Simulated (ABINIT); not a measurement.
## MgO (Fm-3m): Bethe-Salpeter spectra with ABINIT

Aim: follow the lowest exciton of MgO (Fm-3m) as the mesh is refined.

Program: ABINIT 10.8.3. Level of theory: PBE and many-body steps on it, plane waves. Results are calculated unless marked as measured.

Report form: the programs' logs are mostly left out.

### 1. Starting point

It takes space group Fm-3m (No. 225, cubic). The conventional cell has a = 4.194 Å, b = 4.194 Å, c = 4.194 Å, α = 90.00°, β = 90.00°, γ = 90.00°. Mg has 6 O at 2.10 Å nearest. O has 6 Mg at 2.10 Å nearest. Farther neighbours and most contacts between anions are not listed.

The cell and positions are those that the Materials Project relaxed with its own functionals (PBE, PBE+U or r2SCAN), kept fixed.

### 2. Empty states on the mesh, 6×6×6 mesh, 117 bands

This step: ABINIT 10.8.3; DFT, PBE, plane waves, norm-conserving pseudopotentials.

The sums over transitions need many empty states on a uniform mesh; this step solves for them.

Contents of run.abi:

```
acell 3*1.0 Angstrom
rprim 
  -0.000000000000 2.097001392700 2.097001392700
  2.097001392700 0.000000000000 2.097001392700
  2.097001392700 2.097001392700 0.000000000000
ntypat 2
znucl 12 8
natom 2
typat 1 2
xred 
  0.000000000000 0.000000000000 0.000000000000
  0.500000000000 0.500000000000 0.500000000000
pp_dirpath "pseudos"
pseudos "Mg.upf, O.upf"
ecut 38
ngkpt 6 6 6
nshiftk 1
shiftk 0 0 0
kptopt 1
chksymbreak 0
irdden 1
istwfk *1
nband 117
prtvol 0
optdriver 6
gwr_task "HDIAGO"
paral_kgb 0
occopt 1
indata_prefix "in"
outdata_prefix "out"
tmpdata_prefix "tmp"
```

The run is started by

```sh
$ OMP_NUM_THREADS=1 mpirun -n 8 abinit run.abi > log
```

It took 5.2 s on 8 MPI ranks of INTEL XEON PLATINUM 8581C at 2.10GHz (Emerald Rapids), shared host; peak memory 1.3 GiB; 40 s of CPU time.

This step gave:

| Quantity | Value |
| --- | --- |
| gap | 4.895 eV |
| k of the valence top | 0, 0, 0 |
| k of the conduction bottom | 0, 0, 0 |
| least direct gap | 4.895 eV |
| k points computed | 16 |
| lowest point of the top converged band, above the valence top | 159.6666 eV |

On this mesh the gap is 4.895 eV.

The density comes from a self-consistent run that is not shown.

### 3. Screening, 6×6×6 mesh, 109 bands, screening to 239.5 eV

The RPA dielectric matrix is built and inverted for each q.

This step: RPA screening on PBE, plane waves, norm-conserving pseudopotentials.

run.abi: that of step 2 with these lines changed.

```diff
@@ -20,10 +20,11 @@
 chksymbreak 0
-irdden 1
 istwfk *1
-nband 117
-prtvol 0
-optdriver 6
-gwr_task "HDIAGO"
-paral_kgb 0
 occopt 1
+irdwfk 1
+optdriver 3
+nband 109
+ecuteps 8.8
+inclvkb 2
+awtr 1
+symchi 1
 indata_prefix "in"
```

Wall time 43 s (8 MPI ranks); peak memory 1.4 GiB.

Numbers from this step:

```yaml
eps_infinity_with_local_fields_on_this_mesh_along_the_program_s_q_direction: 3.017
the_same_without_local_fields: 3.237
plasma_frequency: 34.59 eV
plane_waves_in_the_screening_matrix: 169
```

Local fields lower ε∞ by 7 %.

### 4. Self-energy, 6×6×6 mesh, 109 bands, screening to 239.5 eV

The self-energy is evaluated for the states that the input lists, and the levels follow from it, in one-shot runs by the linearised quasiparticle equation.

This step: G0W0 on PBE, plane waves, norm-conserving pseudopotentials.

run.abi: that of step 3 with these lines changed.

```diff
@@ -23,8 +23,15 @@
 irdwfk 1
-optdriver 3
+optdriver 4
 nband 109
+gwcalctyp 0
+ecutsigx 38
+symsigma 1
+nkptgw 1
+kptgw 
+  0.0000000000 0.0000000000 0.0000000000
+bdgw 
+  6 12
 ecuteps 8.8
-inclvkb 2
-awtr 1
-symchi 1
+irdscr 1
+ppmodel 1
 indata_prefix "in"
```

It took 4.2 s on 8 MPI ranks; peak memory 1.1 GiB; 32 s of CPU time.

Numbers from this step:

```
G0W0 gap on the points computed              : 7.223 eV
starting gap on the mesh                     : 4.895 eV
k of the valence top                         : 0, 0, 0
k of the conduction bottom                   : 0, 0, 0
least direct G0W0 gap on the computed points : 7.223 eV
```

The gap on the mesh goes from 4.89 eV to 7.22 eV, a correction of +2.33 eV.

The gap opens by 2.328 eV; the next steps shift the empty bands rigidly by 2.328 eV.

### 5. Excitons

Optical absorption needs the electron-hole interaction, solved here in a basis of vertical transitions on the mesh.

This step: Bethe-Salpeter equation on PBE with a scissors shift, plane waves, norm-conserving pseudopotentials.

run.abi: that of step 4 with these lines changed.

```diff
@@ -23,15 +23,17 @@
 irdwfk 1
-optdriver 4
-nband 109
-gwcalctyp 0
-ecutsigx 38
-symsigma 1
-nkptgw 1
-kptgw 
-  0.0000000000 0.0000000000 0.0000000000
-bdgw 
-  6 12
-ecuteps 8.8
+optdriver 99
+bs_calctype 1
+mbpt_sciss 2.328 eV
+bs_loband 6
+nband 10
+bs_exchange_term 1
+bs_coulomb_term 11
+bs_coupling 0
+bs_algorithm 1
+bs_freq_mesh 0 13 0.1 eV
+zcut 0.15 eV
+ecuteps 4
+ecutwfn 19
+inclvkb 2
 irdscr 1
-ppmodel 1
 indata_prefix "in"
```

Run time: 12 s. Hardware: 8 MPI ranks; peak memory 0.59 GiB; 98 s of CPU time.

Numbers from this step:

* direct gap of the transition levels: 7.223 eV
* transitions in the window: 1296
* first strong exciton (over a fiftieth of the strongest listed): 6.318 eV
* lowest state: 6.318 eV
* binding of the lowest state below the direct gap: 0.9047 eV
* Coulomb term of one mesh cell: 0.8551 eV

The binding is 1.1 times the screened Coulomb term of one mesh cell (0.86 eV), so it is not shown settled.

The lowest state lies at 6.318 eV, 0.905 eV under the direct gap.

Lines within 3 meV are set at the lowest of them, and the highest group, which the list may cut short, is left out. Exciton lines, with heights relative to the strongest:

```csv
position (eV),lines merged,"oscillator strength, relative"
6.318,3,51
7.649,1,53
7.655,2,100
7.891,3,0.0
7.904,2,0.0
7.991,3,0.0
```

The ε₂ has structure finer than the step of the table below, so its rows give means over 0.5 eV, whole bins alone (the curve runs from 0 to 13 eV). Peaks (eV: height): BSE 6.30: 2.91, 7.70: 7.80, 9.40: 6.86, 10.60: 2.88, 11.10: 4.22, 12.00: 4.14, 12.40: 4.95; no electron-hole interaction 7.20: 1.01, 8.80: 3.31, 9.50: 1.88, 10.60: 3.94, 11.50: 4.10, 12.20: 4.78, 12.90: 4.16; Kohn-Sham, no shift 6.50: 3.26, 8.30: 3.94, 9.20: 4.11, 9.90: 4.87, 10.60: 4.17, 11.10: 6.95, 12.40: 3.61.

Mean over the three Cartesian directions of q; broadening 0.15 eV; transition window only. Limits: finite bands, cutoff and mesh; exciton not shown settled in the k mesh. ε₂ against photon energy; means over each step:

```
photon energy (eV)      BSE  no electron-hole interaction  Kohn-Sham, no shift
               0.5  0.00271                       0.00138              0.00291
               1.0  0.00554                       0.00280              0.00598
               1.5  0.00862                       0.00430              0.00939
               2.0   0.0122                       0.00590               0.0134
               2.5   0.0164                       0.00771               0.0186
               3.0   0.0217                       0.00976               0.0257
               3.5   0.0288                        0.0122               0.0374
               4.0   0.0389                        0.0152               0.0638
               4.5   0.0551                        0.0190                0.228
               5.0   0.0859                        0.0243                0.620
               5.5    0.171                        0.0322                0.202
               6.0    0.890                        0.0465                0.484
               6.5     1.56                        0.0874                 2.08
               7.0    0.724                         0.468                 1.23
               7.5     4.50                         0.419                0.859
               8.0     2.32                         0.223                 1.99
               8.5     1.66                          1.05                 2.89
               9.0     2.17                          1.75                 2.88
               9.5     4.74                          1.30                 3.06
              10.0     2.23                         0.820                 3.75
              10.5     2.30                          2.83                 3.14
              11.0     2.95                          2.52                 4.82
              11.5     2.48                          3.18                 3.63
              12.0     3.29                          3.54                 3.06
              12.5     3.91                          2.96                 3.15
```

### 6. Triplet (no exchange term)

run.abi: that of step 5 with these lines changed.

```diff
@@ -28,3 +28,3 @@
 nband 10
-bs_exchange_term 1
+bs_exchange_term 0
 bs_coulomb_term 11
@@ -32,3 +32,3 @@
 bs_algorithm 1
-bs_freq_mesh 0 13 0.1 eV
+bs_freq_mesh 0 11 0.1 eV
 zcut 0.15 eV
```

Wall time 13 s (8 MPI ranks); peak memory 0.59 GiB.

The lowest triplet lies at 6.288 eV; without spin-orbit coupling triplets are dark, so no spectrum is read.

### 7. Beyond Tamm-Dancoff

run.abi: that of step 6 with these lines changed.

```diff
@@ -28,5 +28,5 @@
 nband 10
-bs_exchange_term 0
+bs_exchange_term 1
 bs_coulomb_term 11
-bs_coupling 0
+bs_coupling 1
 bs_algorithm 1
```

Elapsed: 86 s, on 8 MPI ranks; peak memory 0.77 GiB; 11 min of CPU time.

Numbers from this step:

| Property | Result |
| --- | --- |
| direct gap of the transition levels | 7.223 eV |
| transitions in the window | 1296 |
| lowest state | 6.32 eV |
| binding of the lowest state below the direct gap | 0.9030 eV |
| Coulomb term of one mesh cell | 0.8551 eV |

The binding is 1.1 times the screened Coulomb term of one mesh cell (0.86 eV), so it is not shown settled.

The lowest state lies at 6.320 eV, 0.903 eV under the direct gap.

### 8. Dielectric constant by perturbation theory

ε∞ sets how strongly the crystal screens. Perturbation theory gives it with local fields and without a sum over empty bands.

This step: DFT, PBE, linear response to an electric field, plane waves, norm-conserving pseudopotentials.

Contents of run.abi:

```
acell 3*1.0 Angstrom
rprim 
  -0.000000000000 2.097001392700 2.097001392700
  2.097001392700 0.000000000000 2.097001392700
  2.097001392700 2.097001392700 0.000000000000
ntypat 2
znucl 12 8
natom 2
typat 1 2
xred 
  0.000000000000 0.000000000000 0.000000000000
  0.500000000000 0.500000000000 0.500000000000
pp_dirpath "pseudos"
pseudos "Mg.upf, O.upf"
ecut 38
ngkpt 10 10 10
nshiftk 1
shiftk 0.5 0.5 0.5
chksymbreak 0
ndtset 3
nband 8
occopt 1
istwfk *1
nstep 60
tolwfr1 1e-18
iscf2 -3
rfelfd2 2
kptopt2 2
getwfk2 1
tolwfr2 1e-18
rfelfd3 3
kptopt3 2
getwfk3 1
getddk3 2
tolvrs3 1e-08
rfdir 1 1 1
nqpt2 1
nqpt3 1
qpt 0 0 0
prtwf3 0
prtden 0
optforces1 0
optstress1 0
kptopt1 1
indata_prefix "in"
outdata_prefix "out"
tmpdata_prefix "tmp"
```

The job ended after 59 s (8 MPI ranks; peak memory 0.89 GiB).

The field response gives a mean ε∞ of 3.18, which the model screening below takes as its input.

### 9. Model screening

This step: Bethe-Salpeter equation on PBE with a scissors shift, plane waves, norm-conserving pseudopotentials.

Contents of run.abi:

```
acell 3*1.0 Angstrom
rprim 
  -0.000000000000 2.097001392700 2.097001392700
  2.097001392700 0.000000000000 2.097001392700
  2.097001392700 2.097001392700 0.000000000000
ntypat 2
znucl 12 8
natom 2
typat 1 2
xred 
  0.000000000000 0.000000000000 0.000000000000
  0.500000000000 0.500000000000 0.500000000000
pp_dirpath "pseudos"
pseudos "Mg.upf, O.upf"
ecut 38
ngkpt 6 6 6
nshiftk 1
shiftk 0 0 0
kptopt 1
chksymbreak 0
istwfk *1
occopt 1
irdwfk 1
optdriver 99
bs_calctype 1
mbpt_sciss 2.328 eV
bs_loband 6
nband 10
bs_exchange_term 1
bs_coulomb_term 21
bs_coupling 0
bs_algorithm 2
bs_freq_mesh 0 13 0.1 eV
zcut 0.15 eV
ecuteps 4
ecutwfn 19
inclvkb 2
mdf_epsinf 3.18
irdden 1
bs_haydock_niter 300
bs_haydock_tol -0.02 0
indata_prefix "in"
outdata_prefix "out"
tmpdata_prefix "tmp"
```

Run time: 5.7 s. Hardware: 8 MPI ranks; peak memory 0.57 GiB; 44 s of CPU time.

This step gave:

| Quantity | Value |
| --- | --- |
| direct gap of the transition levels | 7.223 eV |
| transitions in the window | 1296 |
| Coulomb term of one mesh cell | 0.8116 eV |

### 10. Empty states on the mesh, 8×8×8 mesh, 22 bands

This step: DFT, PBE, plane waves, norm-conserving pseudopotentials.

Contents of run.abi:

```
acell 3*1.0 Angstrom
rprim 
  -0.000000000000 2.097001392700 2.097001392700
  2.097001392700 0.000000000000 2.097001392700
  2.097001392700 2.097001392700 0.000000000000
ntypat 2
znucl 12 8
natom 2
typat 1 2
xred 
  0.000000000000 0.000000000000 0.000000000000
  0.500000000000 0.500000000000 0.500000000000
pp_dirpath "pseudos"
pseudos "Mg.upf, O.upf"
ecut 38
ngkpt 8 8 8
nshiftk 1
shiftk 0.11 0.21 0.31
kptopt 3
chksymbreak 0
iscf -2
irdden 1
istwfk *1
nband 22
nbdbuf 4
tolwfr 1e-09
nstep 60
prtvol 0
indata_prefix "in"
outdata_prefix "out"
tmpdata_prefix "tmp"
```

It took 20 s on 8 MPI ranks; peak memory 0.75 GiB.

This step gave:

```
gap                                                           : 4.981 eV
k of the valence top                                          : 0.0138, 0.0263, 0.0388
k of the conduction bottom                                    : 0.0138, 0.0263, 0.0388
least direct gap                                              : 4.981 eV
k points computed                                             : 512
lowest point of the top converged band, above the valence top : 24.83 eV
```

On this mesh the gap is 4.981 eV.

### 11. Denser, shifted k mesh (8×8×8)

This step: Bethe-Salpeter equation on PBE with a scissors shift, plane waves, norm-conserving pseudopotentials.

run.abi: that of step 10 with these lines changed.

```diff
@@ -20,10 +20,23 @@
 chksymbreak 0
-iscf -2
+istwfk *1
+occopt 1
+irdwfk 1
+optdriver 99
+bs_calctype 1
+mbpt_sciss 2.328 eV
+bs_loband 6
+nband 10
+bs_exchange_term 1
+bs_coulomb_term 21
+bs_coupling 0
+bs_algorithm 2
+bs_freq_mesh 0 13 0.1 eV
+zcut 0.15 eV
+ecuteps 3
+ecutwfn 19
+inclvkb 2
+mdf_epsinf 3.18
 irdden 1
-istwfk *1
-nband 22
-nbdbuf 4
-tolwfr 1e-09
-nstep 60
-prtvol 0
+bs_haydock_niter 300
+bs_haydock_tol -0.02 0
 indata_prefix "in"
```

The job ended after 33 s (8 MPI ranks; peak memory 1.8 GiB).

Numbers from this step:

* direct gap of the transition levels: 7.309 eV
* transitions in the window: 3072
* Coulomb term of one mesh cell: 0.6087 eV

(Part 1 of 2 ends here.)

[Paths, hosts, dates, memory and timing lines, banners, echoed tables and standing remarks are left out of the program output.]

[Logs are printed without paths, hosts, clocks, repeated set-up lines and the standing remarks that a program may print on its own settings, such as how far it seeks lower states.]

[Runs of the session that timed out or met a known fault of the program may be left out.]

[Hosts, paths, dates, database ids (printed as entryN), source tags and the programs' standing remarks are cut or masked in the printed files.]

[G0W0 gaps are taken among the corrected bands and points alone; a level outside them can change the order at an edge.]

[Where the unnamed code stands beside ABINIT at settings called matched, ABINIT's density can come from a denser mesh and the files from another edition; pairs whose starting gaps differed by over 0.03 eV were left out, so agreement reads better than it is.]
